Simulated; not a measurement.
# Simulated STM of Pt(110) with every third atom of each close-packed row removed, part 2 of 2

Wanted: filled- and empty-state images of Pt(110) with every third atom of each close-packed row removed.

Plane-wave DFT, PBE-D3(BJ), built-in PAW (the session's first sound run).

So far, work function, upper face (eV): step 2 (relaxation) 5.11.

## 3. Images and spectra (continued)

Band density in the cb plane at fractional x = 0.000, with atoms of Pt within 0.2 Å of it.

Values in Å⁻³, 12 rows by 16 columns, each cell a mean:
```
0.0 0.0 0.0 0.0 0.1 0.7 0.5 0.1 0.6 0.2 0.5 0.9 0.1 0.0 0.0 0.0
0.0 0.0 0.0 0.0 0.0 0.1 0.1 0.0 0.1 0.0 0.1 0.2 0.0 0.0 0.0 0.0
0.0 0.0 0.0 0.0 0.1 0.3 0.2 0.0 0.2 0.1 0.0 0.0 0.0 0.0 0.0 0.0
0.0 0.0 0.0 0.0 0.2 1.0 0.8 0.1 0.8 0.5 0.0 0.0 0.0 0.0 0.0 0.0
0.0 0.0 0.0 0.0 0.1 0.8 0.6 0.1 0.6 0.4 0.0 0.0 0.0 0.0 0.0 0.0
0.0 0.0 0.0 0.0 0.0 0.1 0.1 0.0 0.1 0.1 0.0 0.0 0.0 0.0 0.0 0.0
0.0 0.0 0.0 0.0 0.0 0.2 0.1 0.0 0.2 0.1 0.1 0.4 0.1 0.0 0.0 0.0
0.0 0.0 0.0 0.0 0.1 0.8 0.6 0.1 0.6 0.2 0.6 0.9 0.1 0.0 0.0 0.0
0.0 0.0 0.0 0.0 0.1 0.6 0.5 0.1 0.6 0.2 0.5 0.8 0.1 0.0 0.0 0.0
0.0 0.0 0.0 0.0 0.0 0.1 0.1 0.0 0.1 0.0 0.1 0.1 0.0 0.0 0.0 0.0
0.0 0.0 0.0 0.0 0.0 0.2 0.1 0.0 0.2 0.1 0.2 0.3 0.1 0.0 0.0 0.0
0.0 0.0 0.0 0.0 0.1 0.8 0.6 0.1 0.6 0.2 0.6 0.9 0.1 0.0 0.0 0.0
```
Columns run along c (16.0 Å, from fractional 0.13 to 0.84 of the cell), rows up along b (8.3 Å). Atoms in or near the plane, at fractional coordinates: Pt at (0.38, 0.00), Pt at (0.38, 0.33), Pt at (0.38, 0.67), Pt at (0.50, 0.00), Pt at (0.50, 0.34), Pt at (0.51, 0.67), Pt at (0.62, 0.00), Pt at (0.62, 0.34).

By hand: a state at energy E under a flat barrier decays with κ = 0.512 √(barrier in eV) Å⁻¹. For the window at +0.2 V the mean barrier is 5.08 − (+0.10) = 4.98 eV, so κ = 1.14 Å⁻¹ for states at the zone centre; the fit gives 1.16 Å⁻¹. The two agree.

Over the biases and setpoints the corrugation runs from 0.83 to 1.6 Å.

## 4. The same run with other settings

A run with a changed input: it repeats the earlier run that gave the images with kpoints.mp_grid.grid from [16, 8, 1] to [4, 2, 1]; its output block differs too.

Input file input.yaml:

```yaml
crystal:
  lattice:
    - [3.92, 0.0, 0.0]
    - [0.0, 8.3155757468, 0.0]
    - [0.0, 0.0, 22.5437171645]
  atoms:
    - { symbol: Pt, position: [0.0, 1.7e-09, 0.3770451846] }
    - { symbol: Pt, position: [0.0, 0.3333333317, 0.3770451846] }
    - { symbol: Pt, position: [0.0, 0.6666666667, 0.3770451846] }
    - { symbol: Pt, position: [0.5, 0.1666666667, 0.4385225923] }
    - { symbol: Pt, position: [0.5, 0.5000000017, 0.4385225923] }
    - { symbol: Pt, position: [0.5, 0.8333333317, 0.4385225923] }
    - { symbol: Pt, position: [0.0, -0.0026989838, 0.4983367347] }
    - { symbol: Pt, position: [0.0, 0.3360323171, 0.4983367347] }
    - { symbol: Pt, position: [0.0, 0.6666666667, 0.5067141992] }
    - { symbol: Pt, position: [0.5, 0.1666666667, 0.5639470446] }
    - { symbol: Pt, position: [0.5, 0.5078347059, 0.5681184204] }
    - { symbol: Pt, position: [0.5, 0.8254986274, 0.5681184204] }
    - { symbol: Pt, position: [0.0, -0.002216934, 0.6159580164] }
    - { symbol: Pt, position: [0.0, 0.3355502674, 0.6159580164] }
kpoints:
  mp_grid: { grid: [4, 2, 1] }
hamiltonian:
  xc: pbe
  dispersion: d3bj
scf:
  occupations: { method: fermi_dirac, width: 0.05 }
  convergence: { dr2_threshold: 1.0e-09 }
  n_extra_bands: 28
efield:
  axis: 3
  dipole_correction: true
  ramp_position: 0.97
  ramp_width: 0.06
output:
  band_densities: [{ e_range: [-0.7, 0] }, { e_range: [0, 0.7] }]
  write_potential: true
  write_density: true
  volumetric_format: npy
```

The run is started by

```sh
$ dft run input.yaml --threads 4 --pin off --max-ram 6144MiB --backend cpu --events-out ev --progress --plain --runs-dir out
```

The job ended after 23 s (4 threads of Arm Neoverse V2, shared host; peak memory 2 GiB).

```tsv
quantity	this run	earlier run	difference
work function, upper face (eV)	5.101	5.082	0.019
work function, lower face (eV)	5.204	5.219	-0.015
dipole along the normal (e·Å)	0.01858	0.02474	-0.0062
decay constant at -0.7 V (Å⁻¹)	1.344	1.346	-0.0013
corrugation at -0.7 V, setpoint from 3.5 Å (Å)	1.372	1.155	0.22
decay constant at +0.7 V (Å⁻¹)	1.157	1.154	0.0027
corrugation at +0.7 V, setpoint from 3.5 Å (Å)	1.042	1.045	-0.0022
```

What moves beyond 0.01 in its unit (for the dipole 0.5 % and 5e-5 e·Å, for corrugations under 0.1 Å a tenth of their size): dipole along the normal (-0.00616 e·Å), corrugation at -0.7 V, setpoint from 3.5 Å (+0.217 Å), work function, upper face (+0.0188 eV) and work function, lower face (-0.0154 eV).

The change shows in the results, which are not taken further.

## 5. A changed input

Another changed input: it repeats the earlier run that gave the images with basis.ecutwfc to 200 eV, scf.algorithm to direct_min, scf.occupations.method from fermi_dirac to gaussian and scf.occupations.width from 0.05 to 0.001; its output block differs too.

input.yaml: that of step 4 with these lines changed.

```diff
@@ -21,3 +21,3 @@
 kpoints:
-  mp_grid: { grid: [4, 2, 1] }
+  mp_grid: { grid: [16, 8, 1] }
 hamiltonian:
@@ -26,5 +26,6 @@
 scf:
-  occupations: { method: fermi_dirac, width: 0.05 }
+  occupations: { method: gaussian, width: 0.001 }
   convergence: { dr2_threshold: 1.0e-09 }
   n_extra_bands: 28
+  algorithm: direct_min
 efield:
@@ -39 +40,3 @@
   volumetric_format: npy
+basis:
+  ecutwfc: "200 eV"
```

Elapsed: 12 min, on 4 threads; peak memory 4.4 GiB; 48 min of CPU time.

```tsv
quantity	this run	earlier run	difference
work function, upper face (eV)	5.635	5.082	0.55
work function, lower face (eV)	5.728	5.219	0.51
dipole along the normal (e·Å)	0.01628	0.02474	-0.0085
decay constant at -0.7 V (Å⁻¹)	1.332	1.346	-0.014
corrugation at -0.7 V, setpoint from 3.5 Å (Å)	1.045	1.155	-0.11
decay constant at +0.7 V (Å⁻¹)	1.134	1.154	-0.020
corrugation at +0.7 V, setpoint from 3.5 Å (Å)	1.025	1.045	-0.019
```

What moves beyond 0.01 in its unit (for the dipole 0.5 % and 5e-5 e·Å, for corrugations under 0.1 Å a tenth of their size): dipole along the normal (-0.00846 e·Å), work function, upper face (+0.552 eV), work function, lower face (+0.509 eV), corrugation at -0.7 V, setpoint from 3.5 Å (-0.111 Å) and decay constant at +0.7 V (-0.0203 Å⁻¹), among others.

With this change the program also warns of density in the ramp of the sawtooth; these numbers are not the system's.

## 6. Summary of results

```
work function                                                         : 5.08 eV
filled states, sample bias -0.2 V, setpoint the mean density at 3.5 Å : corrugation 1.6 Å, highest over Pt
filled states, sample bias -0.7 V, setpoint the mean density at 3.5 Å : corrugation 1.2 Å, highest over Pt
filled states, sample bias -1.5 V, setpoint the mean density at 3.5 Å : corrugation 0.83 Å, highest over Pt
empty states, sample bias +0.2 V, setpoint the mean density at 3.5 Å  : corrugation 1.2 Å, highest over Pt
empty states, sample bias +0.7 V, setpoint the mean density at 3.5 Å  : corrugation 1.0 Å, highest over Pt
empty states, sample bias +1.5 V, setpoint the mean density at 3.5 Å  : corrugation 0.94 Å, highest over Pt
```

In words: The bright spots lie over Pt in the filled states and over Pt in the empty states, with corrugations from 0.83 to 1.6 Å. Between 3 and 5 Å the density falls as exp(−2κz) with κ from 1.15 to 1.35 Å⁻¹, so the current drops by a factor of 10 to 15 per ångström. The Tersoff-Hamann model takes an s-wave tip and leaves out forces between tip and sample. The in-plane cell was held at the value typed in, not relaxed. Spin-orbit coupling is left out, which matters for the bands of elements this heavy.

[Logs are printed without paths, hosts, clocks, repeated set-up lines and the standing remarks that a program may print on its own settings, such as how far it seeks lower states.]

[Hosts, paths, dates, database ids (printed as entryN), source tags and the programs' standing remarks are cut or masked in the printed files.]
